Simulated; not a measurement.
Computed results, one entry a study.

```cif
data_sr2c
_symmetry_space_group_name_H-M 'Fm-3m'
_symmetry_Int_Tables_number 225
_cell_length_a 6.6174
_cell_length_b 6.6174
_cell_length_c 6.6174
_cell_angle_alpha 90.000
_cell_angle_beta 90.000
_cell_angle_gamma 90.000
_cell_volume 289.77
loop_
_atom_site_label
_atom_site_type_symbol
_atom_site_symmetry_multiplicity
_atom_site_Wyckoff_symbol
_atom_site_fract_x
_atom_site_fract_y
_atom_site_fract_z
_atom_site_occupancy
C1 C 4 a 0.00000 0.00000 0.00000 1
Sr1 Sr 8 c 0.25000 0.75000 0.75000 1
_calc_subject 'Sr2C (model cell, started as antifluorite): relaxing the cell for a phonon run'
_calc_method 'DFT PBEsol, scalar-relativistic, plane waves, PAW'
_calc_program 'unnamed code'
_calc_settings_of_one_run 'cutoff 420 eV, 12×12×12 k-mesh, Methfessel-Paxton occupations, smearing width 0.2 eV'
_calc_cost '4 runs, 9 s in all on 8 threads of Arm Neoverse V1, shared host (the runs of this entry)'
_calc_notes 'The structure was built from a prototype and need not be the compound’s stable phase. The starting cell was built on a prototype and not taken from a measurement, so the phase need not exist.'
_calc_space_group_after_relaxation_within_0p01_a 'Fm-3m'
_calc_lattice_constant_a '6.617 Å'
_calc_lattice_constant_b '6.617 Å'
_calc_lattice_constant_c '6.617 Å'
_calc_volume_per_atom '24.1 Å³'
```

[Logs are printed without paths, hosts, clocks, repeated set-up lines and the standing remarks that a program may print on its own settings, such as how far it seeks lower states.]

[Hosts, paths, dates, database ids (printed as entryN), source tags and the programs' standing remarks are cut or masked in the printed files.]
